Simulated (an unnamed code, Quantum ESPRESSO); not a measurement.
# Mode couplings of MgTi in the Bh ordering in a second program, part 3 of 4

Each step names its level of theory.

So far, highest frequency, solved or plainly interpolated (cm⁻¹): step 4 (phonons and couplings with ph.x: Fermi–Dirac smearing of …) 358. The relaxed cell has a = 2.870, c = 5.198 Å (conventional setting).

The structure was built from a prototype and need not be the compound's stable phase.

### Step 5. Coupling and resistivity: Fermi–Dirac smearing of 0.1 eV

A first run on coarse meshes.

This step: DFT PBEsol, scalar-relativistic, plane waves, PAW (unnamed code).

input.yaml

```yaml
crystal:
  lattice:
    - [2.8696195236, 0.0, 0.0]
    - [-1.4348097618, 2.4851634067, 0.0]
    - [0.0, 0.0, 5.1983027261]
  atoms:
    - { symbol: Mg, position: [0.3333333333, 0.6666666667, 0.25] }
    - { symbol: Ti, position: [0.6666666667, 0.3333333333, 0.75] }
kpoints:
  mp_grid: { grid: [6, 6, 4] }
hamiltonian:
  xc: pbesol
scf:
  occupations: { method: fermi_dirac, width: 0.1 }
output:
  eigenvalues: true
phonons:
  method: dfpt
  qmesh: [2, 2, 2]
  temperatures: { t_max: 1000, t_step: 50 }
  qpath:
    path:
      - [[0.0, 0.0, 0.0], [0.5, 0.0, 0.0], [0.33333333, 0.33333333, 0.0], [0.0, 0.0, 0.0], [0.0, 0.0, 0.5], [0.5, 0.0, 0.5], [0.33333333, 0.33333333, 0.5], [0.0, 0.0, 0.5]]
      - [[0.5, 0.0, 0.5], [0.5, 0.0, 0.0]]
      - [[0.33333333, 0.33333333, 0.5], [0.33333333, 0.33333333, 0.0]]
    npoints: 10
  electrical_resistivity:
    mesh: [12, 12, 8]
    temperatures: [20.0, 50.0, 77.0, 100.0, 150.0, 200.0, 300.0, 400.0, 600.0, 800.0]
  electron_occupations: "off"
```

On the command line:

```bash
$ dft run input.yaml --threads 4 --pin off --max-ram 8192MiB --backend cpu --events-out ev --progress --plain --runs-dir out
```

The log of the run:

```text
[the first part of the log is left out]
  E_hartree    = 900.675010
  E_xc         = -125.029362
  E_vxc        = -158.240163  (∫ρ·V_xc dr)
  E_paw        = -1303.376827  (= ΣΔE_a)
  E_vpaw       = -196.389748  (= ΣTr[D̂ρ^β])
  E_aug_tail   = 0.000109  (compensation charges beyond the density's cutoff)
  E_ewald      = -1902.938888
  E_core_change = 0.198247  (= ΣΔE_core)
  E_smearing   = -0.087416  (= −TS)
  E_closure    = 0.000000  (closes the sum)
  Σ components = -4385.513334   (vs F -4385.513334, Δ=0.00e0)
--- Band table (eV; the first three rows and the last of 21) ---
  k-point 0: bands = ["-65.2048", "-46.7435", "-32.1304", "-32.1304", "-32.1030", "-23.1780", "-22.7528", "-22.7528", "2.7919", "7.3128", "8.2973", "10.8449", "10.8449", "12.3713", "12.3713"]
  k-point 1: bands = ["-65.2048", "-46.7435", "-32.1304", "-32.1304", "-32.1028", "-23.1790", "-22.7528", "-22.7528", "3.1501", "6.0374", "8.8606", "10.8453", "10.8453", "12.3632", "12.3632"]
  k-point 2: bands = ["-65.2048", "-46.7435", "-32.1304", "-32.1304", "-32.1025", "-23.1799", "-22.7528", "-22.7528", "3.8489", "4.8280", "9.0593", "10.8457", "10.8457", "12.3551", "12.3551"]
  k-point 20: bands = ["-65.1946", "-46.6352", "-32.1874", "-32.1869", "-32.0900", "-23.1565", "-23.1557", "-23.0769", "8.9849", "9.2763", "9.4519", "9.6066", "10.8550", "10.9123", "13.1799"]
--- Phonons (Γ-DFPT): 4 representative perturbations + reference (Σ response iterations 16) ---
  ASR residual: 1.957e-3 → 0.000e0 eV/Å²; symmetrization residual: 1.396e-7 eV/Å²
  ASR residual per site (eV/Å²): 6.91e-6 1.96e-3
  Γ frequencies (cm⁻¹): 0.00 0.00 0.00 120.05 120.05 261.67
--- Phonons (arbitrary-q DFPT): 4 irreducible q on the 2×2×2 mesh ---
  q = [0.0000, 0.0000, 0.0000] (star 1, of the zone-centre solve; hermiticity 6.88e-8, symmetrization 3.25e-12): 0.00 0.00 0.00 120.05 120.05 261.67
  q = [0.0000, 0.0000, -0.5000] (star 1, 4 solved perturbations in 120 linear systems a pass and spin channel, the states on 39 of 144 k-point pairs; hermiticity 4.93e-9, symmetrization 2.47e-9): 54.82 54.82 96.93 96.93 171.74 220.59
  q = [0.0000, -0.5000, 0.0000] (star 3, 6 solved perturbations on 39 of 144 k-point pairs; hermiticity 1.88e-5, symmetrization 2.61e-6): -149.50 103.67 112.87 209.74 224.12 359.42
  q = [0.0000, -0.5000, -0.5000] (star 3, 6 solved perturbations on 39 of 144 k-point pairs; hermiticity 4.24e-5, symmetrization 1.38e-6): -153.18 130.52 136.45 187.46 212.96 359.72
  sum rule: each row above includes the acoustic sum rule's correction from the zone centre's row sums; it moved no ω² by more than (3.33 cm⁻¹)²
  mesh force constants: q→R imaginary residual 4.67e-18; ASR residual 1.957e-3 → 0.000e0 eV/Å²; symmetrization residual 6.217e-15 eV/Å²
  interpolated dispersion: 93 rows × 6 modes
  density of states and harmonic sums: on the 26×26×12 q-mesh, interpolated from the force constants of a 2×2×2 supercell (no non-analytic term)
  largest difference from the sums on the solved wave vectors: F 3.12e-2 eV, S 4.36e-5 and C_V 1.28e-5 eV/K
  zero-point energy: 0.057228 eV/cell   skipped modes (ω ≤ 0): 475, of them read as no rigid motion or as one in doubt: 472 (9.793e-1 modes/cell left out, lowest -153.18 cm⁻¹)   left out of the sums: 1.63e-1 of the cell's modes: C_V's classical limit lies that fraction below 3 k_B per atom; for a crystal, a wire or a layer, F and S can be off by more, and a phonons.interpolated_qmesh denser along its periods is the remedy for the sampling
Error: electrical resistivity: the mode of lowest frequency at the wavevector [0.0000, -0.5000, -0.5000] is imaginary, -153.18 cm⁻¹ (written negative): the force constants describe an unstable lattice; relax the structure, enlarge phonons.supercell (under dfpt, kpoints.mp_grid), or, with a block electrical_resistivity or superconductivity, name a file of force constants under which the crystal is stable (phonons.electron_phonon_force_constants)
The harmonic force constants that this run solved are whole in <dir>
```

Wall time 14 s (4 threads of Arm Neoverse V1, shared host); peak memory 0.44 GiB.

The run ended with an error.

The program's message: “electrical resistivity: the mode of lowest frequency at the wavevector [0.0000, -0.5000, -0.5000] is imaginary, -153.18 cm⁻¹ (written negative): the force constants describe an unstable lattice; relax …”

The run stops because a mode is imaginary on the scattering mesh, where no scattering rate is defined; denser k meshes, other smearings and, between solved wavevectors, finer q meshes show whether the instability is real.

### Step 6. Ground state with pw.x

ph.x needs a tightly converged ground state on the same k mesh; the cell is that of the step before.

This step: DFT PBEsol, scalar-relativistic, plane waves, GBRV ultrasoft pseudopotentials (Quantum ESPRESSO 7.5).

pw.in

```
&control
   calculation = 'scf'
   prefix = 'x'
   outdir = './tmp'
   pseudo_dir = './pseudo'
   tprnfor = .true.
   tstress = .true.
/
&system
   ibrav = 4
   celldm(1) = 5.42279498
   celldm(3) = 1.81149546
   nat = 2
   ntyp = 2
   ecutwfc = 52.0
   ecutrho = 416.0
   occupations = 'smearing'
   smearing = 'fd'
   degauss = 0.00734986
   nbnd = 21
/
&electrons
   conv_thr = 1.0d-11
   mixing_beta = 0.5
/
ATOMIC_SPECIES
 Mg     24.3050  Mg.upf
 Ti     47.8670  Ti.upf
ATOMIC_POSITIONS crystal
 Mg     0.333333333   0.666666667   0.250000000
 Ti     0.666666667   0.333333333   0.750000000
K_POINTS automatic
 12 12 6 0 0 0
```

The mesh is denser.

On the command line:

```bash
$ OMP_NUM_THREADS=1 mpirun -n 4 pw.x -nk 4 -in pw.in > pw.x.log
```

The log of the run:

```text
[banner, memory and clock lines left out]
Program PWSCF v.7.5

     G-vector sticks info

     bravais-lattice index     =            4
     lattice parameter (alat)  =       5.4228  a.u.
     unit-cell volume          =     250.1713 (a.u.)^3
     number of atoms/cell      =            2
     number of atomic types    =            2
     number of electrons       =        22.00
     number of Kohn-Sham states=           21
     kinetic-energy cutoff     =      52.0000  Ry
     charge density cutoff     =     416.0000  Ry
     scf convergence threshold =      1.0E-11
     mixing beta               =       0.5000
     number of iterations used =            8  plain     mixing
     Exchange-correlation= SLA  PW   PSX  PSC
                           (   1   4  10   8   0   0   0)

     celldm(1)=   5.422795  celldm(2)=   0.000000  celldm(3)=   1.811495
     celldm(4)=   0.000000  celldm(5)=   0.000000  celldm(6)=   0.000000

     crystal axes: (cart. coord. in units of alat)
               a(1) = (   1.000000   0.000000   0.000000 )
               a(2) = (  -0.500000   0.866025   0.000000 )
               a(3) = (   0.000000   0.000000   1.811495 )

     reciprocal axes: (cart. coord. in units 2 pi/alat)
               b(1) = (  1.000000  0.577350 -0.000000 )
               b(2) = (  0.000000  1.154701  0.000000 )
               b(3) = (  0.000000 -0.000000  0.552030 )

     PseudoPot. # 1 for Mg read from file:
     ./pseudo/Mg.upf
     Pseudo is Ultrasoft, Zval = 10.0
     Using radial grid of  821 points,  7 beta functions with:
                l(1) =   0
                l(2) =   0
                l(3) =   0
                l(4) =   1
                l(5) =   1
                l(6) =   2
                l(7) =   2
     Q(r) pseudized with  8 coefficients,  rinner =    1.200   1.200   1.200
                                                       1.200   1.200

     PseudoPot. # 2 for Ti read from file:
     ./pseudo/Ti.upf
     Pseudo is Ultrasoft + core correction, Zval = 12.0
     Using radial grid of  851 points,  6 beta functions with:
                l(1) =   0
                l(2) =   0
                l(3) =   1
                l(4) =   1
                l(5) =   2
                l(6) =   2
     Q(r) pseudized with  6 coefficients,  rinner =    1.000   1.000   1.000
                                                       1.000   1.000

     atomic species   valence    mass     pseudopotential
     Mg               10.00    24.30500     Mg( 1.00)
     Ti               12.00    47.86700     Ti( 1.00)

     12 Sym. Ops. (no inversion) found ( 6 have fractional translation)

   Cartesian axes

     site n.     atom                  positions (alat units)
         1        Mg     tau(   1) = (  -0.0000000   0.5773503   0.4528739  )
         2        Ti     tau(   2) = (   0.5000000   0.2886751   1.3586216  )

     number of k points=    76  Fermi-Dirac smearing, width (Ry)=  0.0073
                       cart. coord. in units 2pi/alat
        k(    1) = (   0.0000000   0.0000000   0.0000000), wk =   0.0023148
        k(    2) = (   0.0000000   0.0000000   0.0920050), wk =   0.0046296
        k(    3) = (   0.0000000   0.0000000   0.1840100), wk =   0.0046296
        k(    4) = (   0.0000000   0.0000000  -0.2760150), wk =   0.0023148
        k(    5) = (   0.0000000   0.0962250   0.0000000), wk =   0.0138889
        k(    6) = (   0.0000000   0.0962250   0.0920050), wk =   0.0277778
        k(    7) = (   0.0000000   0.0962250   0.1840100), wk =   0.0277778
        k(    8) = (   0.0000000   0.0962250  -0.2760150), wk =   0.0138889
        k(    9) = (   0.0000000   0.1924501   0.0000000), wk =   0.0138889
        k(   10) = (   0.0000000   0.1924501   0.0920050), wk =   0.0277778
        k(   11) = (   0.0000000   0.1924501   0.1840100), wk =   0.0277778
        k(   12) = (   0.0000000   0.1924501  -0.2760150), wk =   0.0138889
        k(   13) = (   0.0000000   0.2886751   0.0000000), wk =   0.0138889
        k(   14) = (   0.0000000   0.2886751   0.0920050), wk =   0.0277778
        k(   15) = (   0.0000000   0.2886751   0.1840100), wk =   0.0277778
        k(   16) = (   0.0000000   0.2886751  -0.2760150), wk =   0.0138889
[...]
k(   69) = (   0.2500000   0.5292377   0.0000000), wk =   0.0277778
        k(   70) = (   0.2500000   0.5292377   0.0920050), wk =   0.0555556
        k(   71) = (   0.2500000   0.5292377   0.1840100), wk =   0.0555556
        k(   72) = (   0.2500000   0.5292377  -0.2760150), wk =   0.0277778
        k(   73) = (   0.3333333   0.5773503   0.0000000), wk =   0.0046296
        k(   74) = (   0.3333333   0.5773503   0.0920050), wk =   0.0092593
        k(   75) = (   0.3333333   0.5773503   0.1840100), wk =   0.0092593
        k(   76) = (   0.3333333   0.5773503  -0.2760150), wk =   0.0046296

     Dense  grid:    35901 G-vectors     FFT dimensions: (  36,  36,  64)

     Smooth grid:    12693 G-vectors     FFT dimensions: (  25,  25,  48)

     Check: negative core charge=   -0.000003

     Initial potential from superposition of free atoms

     starting charge      20.6997, renormalised to      22.0000

     negative rho (up, down):  6.591E-04 0.000E+00
     Starting wfcs are   15 randomized atomic wfcs +    6 random wfcs

     Self-consistent Calculation

     iteration #  1     ecut=    52.00 Ry     beta= 0.50
     Davidson diagonalization with overlap
     ethr =  1.00E-02,  avg # of iterations =  5.9

     negative rho (up, down):  5.590E-04 0.000E+00

     total energy              =    -243.74396512 Ry
     estimated scf accuracy    <       1.61415270 Ry

     iteration #  2     ecut=    52.00 Ry     beta= 0.50
     Davidson diagonalization with overlap
     ethr =  7.34E-03,  avg # of iterations =  2.1

     negative rho (up, down):  6.067E-04 0.000E+00

     total energy              =    -243.82364841 Ry
     estimated scf accuracy    <       1.96897292 Ry

     iteration #  3     ecut=    52.00 Ry     beta= 0.50
     Davidson diagonalization with overlap
     ethr =  7.34E-03,  avg # of iterations =  1.1

     negative rho (up, down):  5.087E-04 0.000E+00

     total energy              =    -244.18786336 Ry
     estimated scf accuracy    <       0.29609121 Ry

     iteration #  4     ecut=    52.00 Ry     beta= 0.50
     Davidson diagonalization with overlap
     ethr =  1.35E-03,  avg # of iterations =  1.0

     negative rho (up, down):  4.830E-04 0.000E+00

     total energy              =    -244.23118825 Ry
     estimated scf accuracy    <       0.00732582 Ry

[...]
2.6569   7.1525   8.1593  10.6744  10.6744  12.1956  12.1956  12.5151
    24.0827  24.2109  24.2109  24.3235  26.0639

          k = 0.0000 0.0000 0.0920 (  1583 PWs)   bands (ev):

   -65.3641 -46.9333 -32.3149 -32.3149 -32.2953 -23.3664 -22.9334 -22.9334
     2.8193   6.4359   8.5272  10.6746  10.6746  12.1916  12.1916  13.0231
    22.1259  24.3068  24.3068  24.8539  26.9296

          k = 0.0000 0.0000 0.1840 (  1594 PWs)   bands (ev):

   -65.3641 -46.9333 -32.3149 -32.3149 -32.2951 -23.3673 -22.9334 -22.9334
     3.2763   5.3534   8.8151  10.6750  10.6750  12.1835  12.1835  14.2077
    20.0376  24.5078  24.5078  25.1013  26.8856

          k = 0.0000 0.0000-0.2760 (  1594 PWs)   bands (ev):

   -65.3641 -46.9333 -32.3149 -32.3149 -32.2949 -23.3677 -22.9334 -22.9334
     3.7235   4.6734   8.8952  10.6752  10.6752  12.1795  12.1795  15.0113
    18.9648  24.6119  24.6119  25.2456  26.7232

          k = 0.0000 0.0962 0.0000 (  1577 PWs)   bands (ev):

   -65.3635 -46.9269 -32.3204 -32.3162 -32.2946 -23.3599 -22.9734 -22.9425
     2.8366   7.3402   8.1862  10.5257  10.8154  12.1534  12.2169  12.5765
    22.1655  23.6012  24.0182  24.2925  26.5669

          k = 0.0000 0.0962 0.0920 (  1587 PWs)   bands (ev):

   -65.3635 -46.9269 -32.3204 -32.3162 -32.2945 -23.3604 -22.9734 -22.9425
     2.9965   6.6015   8.5972  10.5267  10.8156  12.0228  12.1491  13.2634
    21.9852  22.5078  23.7043  24.7306  26.4285

          k = 0.0000 0.0962 0.1840 (  1593 PWs)   bands (ev):

   -65.3635 -46.9269 -32.3204 -32.3162 -32.2943 -23.3612 -22.9734 -22.9425
     3.4443   5.5311   8.9139  10.5285  10.8161  11.9140  12.1405  14.5518
    20.1125  22.4355  23.9316  24.8789  26.0117

          k = 0.0000 0.0962-0.2760 (  1588 PWs)   bands (ev):

   -65.3635 -46.9269 -32.3204 -32.3162 -32.2942 -23.3616 -22.9734 -22.9425
     3.8719   4.8732   9.0048  10.5294  10.8163  11.8839  12.1363  15.4255
    18.9988  22.4966  24.0588  24.9116  25.8948

          k = 0.0000 0.1925 0.0000 (  1581 PWs)   bands (ev):

[...]
19.4131  22.5838  23.2812  24.1811  25.1290

          k = 0.0000 0.1925 0.0920 (  1575 PWs)   bands (ev):

[...]
19.4877  22.3810  22.7129  23.7425  24.6961

          k = 0.0000 0.1925 0.1840 (  1580 PWs)   bands (ev):

[...]
19.6284  20.4464  23.0194  23.2853  24.4882

          k = 0.0000 0.1925-0.2760 (  1584 PWs)   bands (ev):

[...]
19.1047  19.8056  23.0860  23.2116  24.4290

          k = 0.0000 0.2887 0.0000 (  1581 PWs)   bands (ev):

[...]
16.9057  21.6513  21.9240  22.3695  25.6713

          k = 0.0000 0.2887 0.0920 (  1578 PWs)   bands (ev):

[...]
17.0348  21.5109  21.8099  22.0447  24.3964

          k = 0.0000 0.2887 0.1840 (  1578 PWs)   bands (ev):

[...]
17.3914  20.6207  20.9422  22.2145  23.4901

          k = 0.0000 0.2887-0.2760 (  1592 PWs)   bands (ev):

[...]
18.0029  19.2829  20.6301  22.5067  23.2396

          k = 0.0000 0.3849 0.0000 (  1581 PWs)   bands (ev):

[...]
k = 0.0000 0.3849 0.0920 (  1580 PWs)   bands (ev):

[...]
k = 0.0000 0.3849 0.1840 (  1580 PWs)   bands (ev):

[...]
k = 0.0000 0.3849-0.2760 (  1596 PWs)   bands (ev):

[...]
k = 0.0000 0.4811 0.0000 (  1582 PWs)   bands (ev):

[...]
k = 0.0000 0.4811-0.2760 (  1586 PWs)   bands (ev):

[...]
k = 0.0000-0.5774 0.0000 (  1584 PWs)   bands (ev):

[...]
k = 0.0000-0.5774 0.0920 (  1590 PWs)   bands (ev):

[...]
k = 0.0000-0.5774 0.1840 (  1578 PWs)   bands (ev):

[...]
k = 0.0000-0.5774-0.2760 (  1588 PWs)   bands (ev):

[...]
k = 0.0833 0.1443-0.2760 (  1580 PWs)   bands (ev):

[...]
k = 0.0833 0.2406-0.2760 (  1580 PWs)   bands (ev):

[...]
k = 0.0833 0.3368-0.2760 (  1578 PWs)   bands (ev):

[...]
k = 0.0833 0.4330-0.2760 (  1584 PWs)   bands (ev):

[...]
k = 0.0833 0.5292-0.2760 (  1586 PWs)   bands (ev):

[...]
k = 0.1667 0.2887-0.2760 (  1584 PWs)   bands (ev):

[...]
k = 0.1667 0.3849-0.2760 (  1588 PWs)   bands (ev):

[...]
k = 0.1667 0.4811-0.2760 (  1584 PWs)   bands (ev):

[...]
k = 0.1667 0.5774-0.2760 (  1582 PWs)   bands (ev):

[...]
k = 0.2500 0.4330 0.0920 (  1585 PWs)   bands (ev):

[...]
k = 0.2500 0.4330 0.1840 (  1574 PWs)   bands (ev):

[...]
k = 0.2500 0.4330-0.2760 (  1584 PWs)   bands (ev):

[...]
k = 0.2500 0.5292 0.0000 (  1592 PWs)   bands (ev):

[...]
15.3510  17.5066  18.4414  19.6228  20.0575

          k = 0.2500 0.5292 0.0920 (  1591 PWs)   bands (ev):

[...]
15.6097  17.0402  18.7192  19.2336  20.8526

          k = 0.2500 0.5292 0.1840 (  1577 PWs)   bands (ev):

[...]
15.7568  16.5008  17.8813  20.5015  22.3216

          k = 0.2500 0.5292-0.2760 (  1570 PWs)   bands (ev):

[...]
16.1213  16.1813  17.3917  21.6519  22.9684

          k = 0.3333 0.5774 0.0000 (  1608 PWs)   bands (ev):

   -65.3538 -46.8251 -32.3714 -32.3711 -32.2825 -23.3371 -23.3358 -23.2650
     8.9292   9.0513   9.1574   9.5044   9.6053  12.0097  13.5801  13.9534
    15.9678  18.5515  18.5531  18.5856  20.1664

          k = 0.3333 0.5774 0.0920 (  1587 PWs)   bands (ev):

   -65.3538 -46.8251 -32.3714 -32.3711 -32.2825 -23.3370 -23.3358 -23.2650
     8.9072   9.0615   9.3401   9.4543   9.5540  12.2296  12.9885  14.1712
    16.0854  17.2137  17.7841  20.0860  20.9128

          k = 0.3333 0.5774 0.1840 (  1578 PWs)   bands (ev):

   -65.3538 -46.8251 -32.3715 -32.3710 -32.2825 -23.3369 -23.3358 -23.2650
     8.8590   9.0907   9.3498   9.4750   9.8787  11.8454  12.7254  14.7681
    16.1193  16.1990  16.6689  21.6960  22.2925

          k = 0.3333 0.5774-0.2760 (  1566 PWs)   bands (ev):

   -65.3538 -46.8251 -32.3715 -32.3710 -32.2825 -23.3368 -23.3359 -23.2650
     8.8331   9.1160   9.2888   9.4445  10.7312  10.7490  13.0363  15.6069
    15.6232  15.6594  16.2311  22.8024  23.3009

     the Fermi energy is     9.5118 ev

!    total energy              =    -244.23177717 Ry
     estimated scf accuracy    <          7.7E-12 Ry
     smearing contrib. (-TS)   =      -0.00544272 Ry
     internal energy E=F+TS    =    -244.22633445 Ry

     The total energy is F=E-TS. E is the sum of the following terms:
     one-electron contribution =    -143.28434169 Ry
     hartree contribution      =      73.43203074 Ry
     xc contribution           =     -34.51059504 Ry
     ewald contribution        =    -139.86342845 Ry

     convergence has been achieved in  11 iterations

     negative rho (up, down):  4.615E-04 0.000E+00

     Forces acting on atoms (cartesian axes, Ry/au):

     atom    1 type  1   force =     0.00000000    0.00000000    0.00000000
     atom    2 type  2   force =     0.00000000    0.00000000    0.00000000

     Total force =     0.000000     Total SCF correction =     0.000000

     Computing stress (Cartesian axis) and pressure

     negative rho (up, down):  4.615E-04 0.000E+00
          total   stress  (Ry/bohr**3)                   (kbar)     P=        2.54
   0.00004131  -0.00000000   0.00000000            6.08       -0.00        0.00
   0.00000000   0.00004131   0.00000000            0.00        6.08        0.00
   0.00000000   0.00000000  -0.00003084            0.00        0.00       -4.54

     XML data file, charge density, pseudopotentials, collected wavefunctions
```

Numbers from this step:

* pressure: 0.254 GPa

With these potentials, mesh and smearing the cell is at 0.25 GPa.

(Part 3 of 4 ends here.)

[Logs are printed without paths, hosts, clocks, repeated set-up lines and the standing remarks that a program may print on its own settings, such as how far it seeks lower states.]

[Hosts, paths, dates, database ids (printed as entryN), source tags and the programs' standing remarks are cut or masked in the printed files.]
